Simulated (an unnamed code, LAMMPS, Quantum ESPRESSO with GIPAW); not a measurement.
# What 11B and 17O NMR sees in a model amorphous boron-doped silica

The model is an amorphous boron-doped silica of 49 atoms, Si13B4O32, relaxed by DFT.

```xyz
49
Lattice="9.3679 0.1684 0.1969 0.1684 9.3901 0.0302 0.1969 0.0302 8.1572" Properties=species:S:1:pos:R:3 pbc="T T T"
Si    0.3218    6.4357    7.6202
Si    8.7361    3.7156    4.1004
Si    4.6705    5.4809    6.2948
Si    5.6025    3.2890    4.2424
Si    2.3926    4.3114    8.1638
Si    7.7625    8.7583    3.8376
Si    5.5814    7.5397    1.9168
Si    0.5522    6.3837    4.4456
Si    1.1469    2.2054    6.0404
Si    3.4103    7.4320    4.2274
Si    3.7502    2.5349    1.9155
Si    1.1566    0.0406    8.1180
Si    4.3589    0.3962    8.1127
B     5.7478    0.6204    5.5316
B     6.7826    6.1118    8.0292
B     9.0784    1.4967    2.5025
B     2.7677    0.9083    4.0508
O     5.1682    8.7373    0.9156
O     9.2650    2.8220    2.8250
O     1.0143    5.3525    0.3292
O     2.7849   -0.0312    8.0930
O     4.7521    4.2779    5.2073
O     0.6263    0.8629    6.8072
O     3.1723    1.2718    2.7909
O     2.6224    3.6034    1.4295
O     7.1200    3.8290    4.1037
O     6.1926    5.7545    6.8426
O     4.9888    0.3597    6.6303
O     6.9404    7.9678    2.6920
O     2.0409    6.6454    3.8516
O     0.4907    7.9139   -0.0605
O     5.8253    6.2110    1.0134
O     8.9971    7.8437    4.3276
O     9.3337    5.2153    3.9380
O     0.6754    6.1968    6.0530
O     4.3700    1.8721    0.5543
O     3.0636    9.0036    4.5128
O     8.1252    6.3315    8.0993
O     4.9086    3.2865    2.7699
O     1.8484    3.1882    7.1166
O     3.6797    5.0625    7.5081
O     4.4070    7.2212    2.9742
O     6.8000    9.0518    5.1291
O     4.0926    6.8317    5.5814
O     9.2255    3.0670    5.5221
O     8.1638    0.7800    3.2342
O     5.5707    1.7794    4.8287
O     0.4518    0.7745    1.3010
O     2.2312    1.8627    4.8727
```

Atoms are numbered through the whole cell, in this order.

| atom | surroundings | further | mean bond (Å) | bridge angle (°) |
| --- | --- | --- | --- | --- |
| B14 | B[3] | next 3 Si | 1.367 | 156 |
| B15 | B[3] | next 3 Si | 1.371 | 144 |
| B16 | B[3] | next 3 Si | 1.372 | 149 |
| B17 | B[3] | next 3 Si | 1.371 | 147 |
| O18 | bridging Si-O-Si | - | 1.614 | 163 |
| O19 | bridging B-O-Si | - | 1.511 | 131 |
| O20 | bridging Si-O-Si | - | 1.627 | 136 |
| O21 | bridging Si-O-Si | - | 1.631 | 162 |
| O22 | bridging Si-O-Si | - | 1.623 | 151 |
| O23 | bridging Si-O-Si | - | 1.634 | 133 |
| O24 | bridging B-O-Si | - | 1.507 | 143 |
| O25 | bridging Si-O-Si | - | 1.630 | 136 |
| O26 | bridging Si-O-Si | - | 1.618 | 156 |
| O27 | bridging B-O-Si | - | 1.507 | 137 |
| O28 | bridging B-O-Si | - | 1.486 | 163 |
| O29 | bridging Si-O-Si | - | 1.619 | 153 |
| O30 | bridging Si-O-Si | - | 1.624 | 140 |
| O31 | bridging Si-O-Si | - | 1.621 | 162 |
| O32 | bridging B-O-Si | - | 1.501 | 128 |
| O33 | bridging Si-O-Si | - | 1.616 | 161 |
| O34 | bridging Si-O-Si | - | 1.622 | 148 |
| O35 | bridging Si-O-Si | - | 1.624 | 157 |
| O36 | bridging Si-O-Si | - | 1.635 | 129 |
| O37 | bridging B-O-Si | - | 1.503 | 151 |
| O38 | bridging B-O-Si | - | 1.488 | 167 |
| O39 | bridging Si-O-Si | - | 1.626 | 141 |
| O40 | bridging Si-O-Si | - | 1.623 | 172 |
| O41 | bridging Si-O-Si | - | 1.625 | 155 |
| O42 | bridging Si-O-Si | - | 1.614 | 159 |
| O43 | bridging B-O-Si | - | 1.506 | 139 |
| O44 | bridging Si-O-Si | - | 1.632 | 145 |
| O45 | bridging Si-O-Si | - | 1.633 | 142 |
| O46 | bridging B-O-Si | - | 1.500 | 151 |
| O47 | bridging B-O-Si | - | 1.493 | 167 |
| O48 | bridging B-O-Si | - | 1.495 | 165 |
| O49 | bridging B-O-Si | - | 1.499 | 147 |

Estimate the calculated NMR parameters of the sites listed (PBE; shieldings by GIPAW, field gradients by a separate PAW run).

To turn shieldings into shifts, lines fitted to measured solids are used. 11B: δ = (94.1 − σ) / 0.982, zero at BF3·OEt2, fitted to 4 measured sites in BN, Ca(BH4)2, CaB2Si2O8 and Na2Al2B2O7, with a scatter of 0.19 ppm (standard error over the points kept); 17O: δ = (263.5 − σ) / 1.182, zero at liquid water, fitted to 7 measured sites in Al2O3, Li2SO4·H2O, MgO, Na2Si2O5 and SiO2, with a scatter of 5.0 ppm (standard error over the points kept). Those crystals were relaxed in atoms and cell by the unnamed code on the PAW set used for this model (soft_1). The σ that goes into the lines is σ_iso plus the shape term of a spherical sample, 6.7 ppm here. NaBH4 (an ordered model of a disordered phase, 8 ppm off the line) was left out of the boron fit.

σ_iso holds no macroscopic shape term. C_Q is for 11B and 17O.

| atom | σ_iso (ppm) | span (ppm) | δ_iso (ppm) | C_Q (MHz) | η_Q |
| --- | --- | --- | --- | --- | --- |
| B14 | 80.8 | 13.1 | 6.7 | 2.27 | 0.15 |
| B15 | 77.2 | 11.4 | 10.3 | 2.42 | 0.07 |
| B16 | 78.8 | 11.6 | 8.7 | 2.27 | 0.17 |
| B17 | 78.7 | 7.1 | 8.8 | 2.30 | 0.02 |
| O18 | 210.9 | - | 38.9 | -6.53 | 0.07 |
| O19 | 172.0 | - | 71.7 | -6.11 | 0.33 |
| O20 | 211.6 | - | 38.2 | -6.00 | 0.25 |
| O21 | 215.4 | - | 35.0 | -6.92 | 0.06 |
| O22 | 213.6 | - | 36.5 | -6.41 | 0.10 |
| O23 | 207.0 | - | 42.1 | -5.74 | 0.32 |
| O24 | 174.4 | - | 69.7 | -6.50 | 0.36 |
| O25 | 207.4 | - | 41.8 | -6.18 | 0.21 |
| O26 | 218.4 | - | 32.5 | -6.54 | 0.09 |
| O27 | 180.9 | - | 64.2 | -6.18 | 0.29 |
| O28 | 192.9 | - | 54.0 | -7.27 | 0.53 |
| O29 | 215.2 | - | 35.2 | -6.35 | 0.13 |
| O30 | 209.3 | - | 40.1 | -5.95 | 0.22 |
| O31 | 223.0 | - | 28.6 | -6.82 | 0.05 |
| O32 | 181.4 | - | 63.8 | -6.09 | 0.80 |
| O33 | 220.4 | - | 30.8 | -6.60 | 0.06 |
| O34 | 220.8 | - | 30.4 | -6.46 | 0.13 |
| O35 | 210.1 | - | 39.5 | -6.41 | 0.08 |
| O36 | 202.0 | - | 46.4 | -5.46 | 0.44 |
| O37 | 183.6 | - | 61.9 | -6.83 | 0.39 |
| O38 | 192.4 | - | 54.5 | -7.18 | 0.51 |
| O39 | 214.6 | - | 35.7 | -6.14 | 0.22 |
| O40 | 214.2 | - | 36.0 | -6.83 | 0.06 |
| O41 | 211.1 | - | 38.6 | -6.62 | 0.06 |
| O42 | 217.3 | - | 33.4 | -6.48 | 0.10 |
| O43 | 181.0 | - | 64.1 | -6.28 | 0.34 |
| O44 | 207.5 | - | 41.7 | -6.42 | 0.17 |
| O45 | 211.9 | - | 37.9 | -6.12 | 0.18 |
| O46 | 184.0 | - | 61.6 | -6.73 | 0.43 |
| O47 | 187.7 | - | 58.5 | -7.14 | 0.58 |
| O48 | 191.0 | - | 55.7 | -7.32 | 0.50 |
| O49 | 179.5 | - | 65.4 | -6.56 | 0.49 |

A cell this small, quenched at 20 K/ps, samples local units but gives no reliable shares of them. Strain and the lack of motion tend to raise the couplings of tetrahedral and modifier sites above measured ones. In tests on four oxide crystals this set-up gave field gradients 4 to 9 % above those of a second PAW code at oxygen, and 6 % below at Al in corundum. The response used a single k-point, (¼, ¼, ¼). In tests on three oxide cells of about 25 atoms that left errors of 1 to 3.5 ppm on Si and Al, under 1 ppm on B, Li and H and 5 to 12 ppm on O (r.m.s., against a shifted 2×2×2 mesh); other nuclei were not tested. Spans missed by up to 10 ppm on Si and Al and by tens of ppm on O, so none are given for anions.

Wall times in the study that this comes from, which may hold more runs than are used here (PBE, Si13B4O32, 49 atoms), on shared hosts:

| program | run | k-mesh | cutoff | hardware | wall time |
| --- | --- | --- | --- | --- | --- |
| unnamed code | SCF and fields at the nuclei | 2×2×2 | 420 eV | 4 threads of Arm Neoverse V1 | 36 s |

Each time is that of one step. Some steps read the files of earlier runs, which need not all be listed here.

[Logs are printed without paths, hosts, clocks, repeated set-up lines and the standing remarks that a program may print on its own settings, such as how far it seeks lower states.]

[Hosts, paths, dates, database ids (printed as entryN), source tags and the programs' standing remarks are cut or masked in the printed files.]

[Where a shifted k mesh is named, it is that of the shielding runs; field gradients and relaxations by the unnamed code can have run on the unshifted mesh.]

[This study's Quantum ESPRESSO runs used a patched development version (8.0dev).]
